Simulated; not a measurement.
# 2H-MoOS monolayer in a perpendicular field, part 2 of 2

Aim: how the 2H-MoOS monolayer screens a field along its normal, and what the field does to its bands. A positive field points along +c.

Plane-wave DFT, PBE-D3(BJ), built-in PAW (set soft_1); PAW set soft_1.

So far. Step 2 (Relaxation): The lattice constant a goes from 3.004 to 2.981 Å.

## 3. Atoms held, field 0

A sawtooth potential applies the field, turning back in the middle of the vacuum. With the dipole correction the typed value is the field outside the slab. The induced dipole is small, so the SCF threshold is tight.

The cell differs from the one that the last finished run ended in (c 36.762 → 20.784 Å).

input.yaml reads:

```yaml
crystal:
  lattice:
    - [2.9810725534, 0.0, 0.0]
    - [-1.4905362767, 2.5816845618, 0.0]
    - [0.0, 0.0, 20.7840486311]
  atoms:
    - { symbol: S, position: [0.3333333333, 0.6666666667, 0.433024391] }
    - { symbol: Mo, position: [0.0, 0.0, 0.5115007078] }
    - { symbol: O, position: [0.3333333333, 0.6666666667, 0.566975609] }
kpoints:
  mp_grid: { grid: [18, 18, 1] }
  band_path:
    path: [[0, 0, 0], [0.5, 0, 0], [0.33333333, 0.33333333, 0], [0, 0, 0]]
    npoints: 16
hamiltonian:
  xc: pbe
  dispersion: d3bj
  pseudopotentials: { kind: paw, paw: { folder: soft_1 } }
scf:
  occupations: { method: fermi_dirac, width: 0.02585 }
  convergence: { dr2_threshold: 1.0e-10 }
efield:
  axis: 3
  dipole_correction: true
  ramp_position: 0.97
  ramp_width: 0.06
  amplitude: 0
output:
  dos: { projected: true, e_range: [-6, 5] }
  write_potential: true
  write_density: true
  volumetric_format: npy
  elf: true
```

Run with:

```
> dft run input.yaml --threads 2 --pin off --max-ram 3072MiB --backend cpu --events-out ev --progress --plain --runs-dir out
```

Numbers of over 12 decimals in the logs are rounded to 6 here.

Log:

```text
[...]
Crystal: 3 atoms, lattice volume = 159.958 Å³
Basis set: ecut = 420 eV, 3045 PW (Γ)
Bands: 17, of which v1, the nominal top of the filled ones, is band 13 counted from 1 (12 counted from 0)
Symmetry: 6 space group operations
[...]
k-points: 37 of 324 (time reversal used)
[...]
SCF iter   1: F=—  HF=-6430.935678 eV  |F-HF|=—  |Δ(HF+E_count)|=         —  Δρ=8.34e-2  dr2=1.39e1  ethr=3.10e-3  p=0.000 e·Å  D=3.96e-7 V/Å  ΔV_dip=-0.00 eV  dr2_dipole=7.04e-2  V_vac-E_F(+/−)=5.21/5.21 eV  ⟨swp⟩=11.4  Hψ=5196  notcnv=0
efield: sawtooth ramp at fractional position 0.9700 (set: `efield.ramp_position`, or a place that a band, a saddle search or an elastic batch's reference lends), width 0.0600; the density the first Hamiltonian is built on has a dipole p = 0.000 e·Å; the dipole correction subtracts the counter field D = 3.96e-7 V/Å, which shifts the + side's vacuum level by -0.00 eV against the − side's; the planar-averaged density in the ramp window peaks in size at 2.1e-6 e/Å³
[...]
SCF iter   2: F=—  HF=-6434.408024 eV  |F-HF|=—  |Δ(HF+E_count)|=    3.47e0  Δρ=1.66e-1  dr2=7.33e1  ethr=3.10e-3  p=-0.176 e·Å  D=-1.99e-1 V/Å  ΔV_dip=4.15 eV  dr2_dipole=2.59e0  V_vac-E_F(+/−)=9.29/5.14 eV  ⟨swp⟩=5.2  Hψ=2424  notcnv=0  recentre
[...]
SCF iter  16: F=-6427.709618 eV  HF=-6427.709618 eV  |F-HF|=2.73e-12  |Δ(HF+E_count)|=  3.82e-11  Δρ=3.85e-8  dr2=3.90e-12  ethr=1.00e-12  p=-0.077 e·Å  D=-8.68e-2 V/Å  ΔV_dip=1.80 eV  dr2_dipole=5.62e-13  V_vac-E_F(+/−)=6.14/4.34 eV  ⟨swp⟩=4.1  Hψ=2090  notcnv=0
SCF 1 converged in 16 iterations: F = -6427.709618 eV  dr2 = 3.90e-12
[...]
NSCF: frozen V_eff on 49 k-points
efield: sawtooth ramp at fractional position 0.9700 (kept from the solve that this one continues, or follows in the run), width 0.0600; the density the first Hamiltonian is built on has a dipole p = -0.077 e·Å; the dipole correction subtracts the counter field D = -8.68e-2 V/Å, which shifts the + side's vacuum level by +1.80 eV against the − side's; the planar-averaged density in the ramp window peaks in size at 2.4e-6 e/Å³
[...]
SCF converged after 16 iterations
Free energy (F): -6427.709618 eV
[...]
Internal energy: -6427.709618 eV  (E = F + TS)
E sigma→0 (E₀):  -6427.709618 eV
Fermi energy:    -0.551881 eV
Dipole field:    D = -0.086828 V/Å  (p = -0.076755 e·Å, saw-weighted, corrected)
Work function:   Φ+ = 6.1403 eV   Φ− = 4.3357 eV
Levels:          The Fermi level and band energies are counted from a zero that moves with the ramp; work functions are not
[...]
--- Band table (eV; the first three rows and the last of 37) ---
  k-point 0: bands = [... 9 lower, -4.4128, -3.2819, -3.2819, -1.1478, 0.9665, 0.9665, 1.5864, 1.5864]
  k-point 1: bands = [... 9 lower, -4.4176, -3.3565, -3.3319, -1.1992, 0.9391, 0.9926, 1.4639, 1.6077]
  k-point 2: bands = [... 9 lower, -4.5005, -3.5200, -3.4528, -1.3744, 0.8670, 1.0112, 1.2482, 1.7178]
  k-point 36: bands = [... 9 lower, -5.8799, -4.9331, -4.1768, -2.1446, 0.0497, 1.6747, 2.2473, 2.9644]
```

Run time: 8.6 s. Hardware: 2 threads of Intel Xeon Platinum 8488C (Sapphire Rapids), shared host; peak memory 0.49 GiB.

This step gave:

```yaml
gap_on_the_k_mesh: 1.198 eV
dipole_along_the_normal: -0.07675 e·Å
gap_along_the_path: 1.198 eV
smallest_direct_gap_along_the_path: 2.114 eV
step_between_the_vacuum_levels: 1.805 eV
ionisation_energy_upper_face: 6.736 eV
electron_affinity_upper_face: 5.539 eV
ionisation_energy_lower_face: 4.932 eV
gap_the_smaller_of_path_and_mesh: 1.198 eV
```

Running mean over a fixed 2.7 Å (it still follows the layers) of the planar mean; the ramp of the sawtooth is left out. The electron's electrostatic potential energy less the Fermi level by z:

```csv
z (Å),electron's electrostatic potential energy less the Fermi level (eV)
3.0,4.34
3.5,4.34
4.0,4.34
4.5,4.34
5.0,4.33
5.5,4.33
6.0,4.30
6.5,4.15
7.0,3.39
7.5,1.11
8.0,-1.73
8.5,-4.08
9.0,-7.44
9.5,-11.8
10.0,-13.9
10.5,-13.5
11.0,-12.0
11.5,-9.38
12.0,-4.78
12.5,-0.121
13.0,3.13
13.5,5.29
14.0,6.03
14.5,6.12
15.0,6.14
15.5,6.14
16.0,6.14
16.5,6.14
17.0,6.14
17.5,6.14
```

The density of states has structure finer than the step of the table below, so its rows give means over 0.2 eV, whole bins alone (the curve runs from -6 to 1.83 eV). Peaks (eV: height): -5.56: 8.44, -3.41: 16.4, -3.02: 6.45, -1.86: 11.4, -1.62: 6.77, 1.11: 8.23, 1.53: 9.79.

The density of states by energy, zero at the Fermi level of the run, which the smearing sets inside the gap; means over each step:

energy (eV), density of states (states/eV a cell) and a bar:
```
     -5.8        1.2 #####
     -5.6        4.9 #######################
     -5.4        4.0 ###################
     -5.2        3.2 ###############
     -5.0        2.7 #############
     -4.8        2.8 #############
     -4.6        0.9 ####
     -4.4        1.5 #######
     -4.2        0.9 ####
     -4.0        1.1 #####
     -3.8        1.1 #####
     -3.6        1.9 #########
     -3.4        6.4 ##############################
     -3.2        2.8 #############
     -3.0        4.0 ###################
     -2.8        2.1 ##########
     -2.6        0.1 
     -2.4        0.0 
     -2.2        0.0 
     -2.0        0.7 ###
     -1.8        5.0 #######################
     -1.6        2.8 #############
     -1.4        0.5 ##
     -1.2        0.4 ##
     -1.0        0.4 ##
     -0.8        0.4 ##
     -0.6        0.2 #
     -0.4        0.0 
     -0.2        0.0 
      0.0        0.0 
      0.2        0.0 
      0.4        0.0 
      0.6        0.2 #
      0.8        0.6 ###
      1.0        3.4 ################
      1.2        4.1 ###################
      1.4        3.0 ##############
      1.6        5.0 #######################
```

Projected DOS per atom over height of the atomic layer and energy from the Fermi level. Layers: S Mo O from below.

Ten even steps from '0' (0.00 states/eV) to '9' (3.06 states/eV), each cell a mean:
```
291
261
140
000
000
000
000
000
000
041
052
000
000
631
824
201
101
101
113
125
247
123
```
Columns: height of the atomic layer (Å) from 9 to 11.8 (not evenly spaced); rows upwards: energy from the Fermi level (eV) from -5.96 to 1.78.

Electronic bands along the path, in eV, zero at the Fermi level of the run, which the smearing sets inside the gap:

```csv
point,band 10,band 11,band 12,band 13,band 14,band 15,band 16,band 17
Γ,-3.86,-2.73,-2.73,-0.60,1.52,1.52,2.14,2.14
halfway,-4.88,-3.25,-3.07,-1.69,1.11,1.42,2.09,2.92
M,-5.43,-3.41,-2.66,-1.69,1.44,1.65,2.71,3.48
halfway,-4.85,-3.89,-3.45,-1.59,1.02,2.03,2.90,3.10
K,-5.33,-4.38,-3.62,-1.59,0.60,2.23,2.80,3.52
halfway,-4.70,-3.72,-3.02,-1.76,0.97,1.61,1.98,3.13
Γ,-3.86,-2.73,-2.73,-0.60,1.52,1.52,2.14,2.14
```

Valence density in the ca plane at fractional y = 0.667, with atoms of S and O within 0.2 Å of it. It is the smooth field of the valence electrons, not physical close to the nuclei.

Ten steps, logarithmic in the rise over the least value, from '0' (0.0 e/Å³) to '9' (6.8 e/Å³), each cell a mean:
```
00000000000000000123334565322100000000000000
00000000000000000123334565321100000000000000
00000000000000001234444444443210000000000000
00000000000000002355655434677420000000000000
00000000000000012465465435899631000000000000
00000000000000012465465435899631000000000000
00000000000000002456665434677520000000000000
00000000000000001244544444444210000000000000
```
Columns run along c (16.0 Å, from fractional 0.09 to 0.86 of the cell), rows up along a (3.0 Å). Atoms in or near the plane, at fractional coordinates: S at (0.43, 0.33), O at (0.57, 0.33).

Electrostatic potential energy in the ca plane at fractional y = 0.667, with atoms of S and O within 0.2 Å of it. With pseudopotentials it is smooth inside the atoms' cores, unlike the true potential.

Ten even steps from '0' (-39 eV) to '9' (5 eV), each cell a mean:
```
99999999999999999998887434689999999999999999
99999999999999999998887434689999999999999999
99999999999999999986677656789999999999999999
99999999999999999841137777534899999999999999
99999999999999999710005887100599999999999999
99999999999999999610005887100599999999999999
99999999999999999840026777523899999999999999
99999999999999999876677656788999999999999999
```
Columns run along c (16.0 Å, from fractional 0.09 to 0.86 of the cell; values clipped at the 3rd and 97th percentile), rows up along a (3.0 Å). Atoms in or near the plane, at fractional coordinates: S at (0.43, 0.33), O at (0.57, 0.33).

ELF in the ca plane at fractional y = 0.667, with atoms of S and O within 0.2 Å of it. It is the smooth field of the valence electrons, not physical close to the nuclei.

Values, 5 rows by 16 columns, each cell a mean:
```
0.00 0.00 0.00 0.00 0.00 0.02 0.14 0.28 0.27 0.23 0.07 0.01 0.00 0.00 0.00 0.00
0.00 0.00 0.00 0.00 0.01 0.14 0.55 0.64 0.28 0.27 0.40 0.08 0.00 0.00 0.00 0.00
0.00 0.00 0.00 0.00 0.05 0.55 0.88 0.49 0.40 0.57 0.77 0.34 0.01 0.00 0.00 0.00
0.00 0.00 0.00 0.00 0.06 0.61 0.87 0.29 0.41 0.57 0.74 0.40 0.02 0.00 0.00 0.00
0.00 0.00 0.00 0.00 0.01 0.28 0.75 0.76 0.32 0.38 0.62 0.17 0.00 0.00 0.00 0.00
```
Columns run along c (16.0 Å, from fractional 0.09 to 0.86 of the cell), rows up along a (3.0 Å). Atoms in or near the plane, at fractional coordinates: S at (0.43, 0.33), O at (0.57, 0.33).

The gap is 1.20 eV, with the valence edge 6.74 eV and the conduction edge 5.54 eV under the upper vacuum level.

## 4. Atoms held, field 0.1 V/Å

Changes to input.yaml since step 3:

```diff
@@ -24,7 +24,6 @@
   dipole_correction: true
-  ramp_position: 0.97
-  ramp_width: 0.06
-  amplitude: 0
+  ramp_position: 0.9278
+  ramp_width: 0.1443
+  amplitude: 0.1
 output:
-  dos: { projected: true, e_range: [-6, 5] }
   write_potential: true
@@ -32,2 +31 @@
   volumetric_format: npy
-  elf: true
```

Log:

```text
[...]
Crystal: 3 atoms, lattice volume = 159.958 Å³
Basis set: ecut = 420 eV, 3045 PW (Γ)
Bands: 17, of which v1, the nominal top of the filled ones, is band 13 counted from 1 (12 counted from 0)
Symmetry: 6 space group operations
[...]
k-points: 37 of 324 (time reversal used)
[...]
--- Band table (eV; the first three rows and the last of 37) ---
  k-point 0: bands = [... 9 lower, -4.4415, -3.3043, -3.3043, -1.1624, 0.9489, 0.9489, 1.5601, 1.5601]
  k-point 1: bands = [... 9 lower, -4.4455, -3.3797, -3.3544, -1.2140, 0.9217, 0.9749, 1.4370, 1.5816]
  k-point 2: bands = [... 9 lower, -4.5255, -3.5459, -3.4759, -1.3895, 0.8467, 0.9922, 1.2242, 1.6931]
  k-point 36: bands = [... 9 lower, -5.8985, -4.9466, -4.1971, -2.1660, 0.0291, 1.6484, 2.2275, 2.9391]
[key lines of the parts left out:]
SCF converged after 14 iterations
Free energy (F): -6427.702856 eV
Fermi energy:    -0.569593 eV
Dipole field:    D = -0.066140 V/Å  (p = -0.058467 e·Å, saw-weighted, corrected)
```

Run time: 8.1 s. Hardware: 2 threads; peak memory 0.45 GiB; 16 s of CPU time.

The dipole is -0.0585 e·Å, 0.0183 e·Å from its value without field, and the gap 1.192 eV.

## 5. Atoms held, field -0.1 V/Å

Changes to input.yaml since step 4:

```diff
@@ -26,3 +26,3 @@
   ramp_width: 0.1443
-  amplitude: 0.1
+  amplitude: -0.1
 output:
```

Log:

```text
[...]
Crystal: 3 atoms, lattice volume = 159.958 Å³
Basis set: ecut = 420 eV, 3045 PW (Γ)
Bands: 17, of which v1, the nominal top of the filled ones, is band 13 counted from 1 (12 counted from 0)
Symmetry: 6 space group operations
[...]
k-points: 37 of 324 (time reversal used)
[...]
--- Band table (eV; the first three rows and the last of 37) ---
  k-point 0: bands = [... 9 lower, -4.3846, -3.2600, -3.2600, -1.1336, 0.9836, 0.9836, 1.6123, 1.6123]
  k-point 1: bands = [... 9 lower, -4.3903, -3.3338, -3.3098, -1.1848, 0.9560, 1.0099, 1.4902, 1.6333]
  k-point 2: bands = [... 9 lower, -4.4760, -3.4946, -3.4301, -1.3597, 0.8864, 1.0297, 1.2717, 1.7422]
  k-point 36: bands = [... 9 lower, -5.8619, -4.9199, -4.1567, -2.1237, 0.0700, 1.7006, 2.2665, 2.9892]
[key lines of the parts left out:]
SCF converged after 14 iterations
Free energy (F): -6427.718206 eV
Fermi energy:    -0.534616 eV
Dipole field:    D = -0.107485 V/Å  (p = -0.095015 e·Å, saw-weighted, corrected)
```

Wall time 8.1 s (2 threads); peak memory 0.42 GiB.

The dipole is -0.0950 e·Å, -0.0183 e·Å from its value without field, and the gap 1.204 eV.

## 6. Response, atoms held

This step: plane-wave DFT, PBE-D3(BJ), built-in PAW (set soft_1); response to a field along the normal, atoms held; PAW set soft_1.

The dipoles give the slope, and the difference of two potentials shows where the field is screened.

This step gave:

| Quantity | Value |
| --- | --- |
| equivalent conductor thickness p/(ε₀AE) | 4.297 Å |
| distance between the outer atoms | 2.784 Å |

The dipole of the cell by applied field:

```csv
applied field (V/Å),dipole of the cell (e·Å)
-0.1000,-0.0950
0.0000,-0.0768
0.1000,-0.0585
```

Local field over the applied field, running mean. From the potentials at -0.1 and 0.1 V/Å; running mean over 2.5 Å. Table of local field over applied field by z:

```csv
z (Å),local field over applied field
4.04,1.000
4.47,0.999
4.91,0.997
5.34,0.993
5.77,0.982
6.21,0.955
6.64,0.898
7.07,0.795
7.51,0.657
7.94,0.505
8.37,0.347
8.80,0.210
9.24,0.116
9.67,0.0677
10.10,0.0509
10.68,0.0832
11.11,0.151
11.55,0.255
11.98,0.391
12.41,0.545
12.85,0.696
13.28,0.824
13.71,0.919
14.14,0.969
14.58,0.989
15.01,0.996
15.44,0.999
15.88,1.000
16.31,1.000
16.74,1.000
```

Electrons, planar mean, per unit field. The induced electron density by z:

```csv
z (Å),induced electron density (e/Å³ per V/Å)
4.5,4.2e-6
5.0,1.4e-5
5.5,4.3e-5
6.0,1.3e-4
6.5,3.8e-4
7.0,0.00104
7.5,0.00241
8.0,0.00367
8.5,0.00186
9.0,0.00120
9.5,2.8e-4
10.0,-9.8e-4
10.5,3.4e-4
11.0,-1.1e-4
11.5,-0.00198
12.0,-0.00208
12.5,-0.00360
13.0,-0.00176
13.5,-6.0e-4
14.0,-1.8e-4
14.5,-5.1e-5
15.0,-1.4e-5
15.5,-3.8e-6
16.0,-1.0e-6
16.5,-2.9e-7
```

The smaller of the gaps on the path and on the k-mesh, counted as 0 under 0.03 eV. Table of gap by applied field:

```csv
applied field (V/Å),gap (eV)
-0.1000,1.20
0.0000,1.20
0.1000,1.19
```

By hand: between -0.1 and 0.1 V/Å the dipole changes by 0.03655 e·Å, a slope of 0.1827 e·Å²/V. A perfect conductor of thickness t has p = ε₀AEt, so t = 180.95 × 0.1827 / 7.696 = 4.30 Å (e/ε₀ = 180.95 V·Å, A in Å²).

The induced dipole is that of a conductor 4.30 Å thick.

## 7. What came out

| Property | Result |
| --- | --- |
| gap without field | 1.20 eV |
| ionisation energy, upper face | 6.74 eV |
| electron affinity, upper face | 5.54 eV |
| step between the vacuum levels | 1.80 eV |
| equivalent conductor thickness, atoms held | 4.30 Å |

In words: The induced dipole equals that of a perfect conductor 4.30 Å thick, while the outer atoms lie 2.78 Å apart; an out-of-plane ε follows only once a thickness t is chosen, by 1 − 1/ε = 4.30 Å / t. The two faces differ: the vacuum level above lies 1.80 eV higher than the one below. The gap stays within 0.01 eV of 1.20 eV over the fields run, up to 0.1 V/Å in size. Semilocal functionals give gaps that are too small, and excitons are not included. Spin-orbit coupling is left out, which matters for the bands of elements this heavy.

[Logs are printed without paths, hosts, clocks, repeated set-up lines and the standing remarks that a program may print on its own settings, such as how far it seeks lower states.]

[Hosts, paths, dates, database ids (printed as entryN), source tags and the programs' standing remarks are cut or masked in the printed files.]

[Maps of the electrostatic potential energy from the program leave out the sawtooth potential of an applied field or a dipole correction, so their vacuum need not be flat; planar profiles and work functions include it.]

[The density of states shown here was stored with 400 of the rows of the run's finer table, so its peaks can read low, often by over a quarter, or be missed, and its means over a window can be off by a tenth or more.]
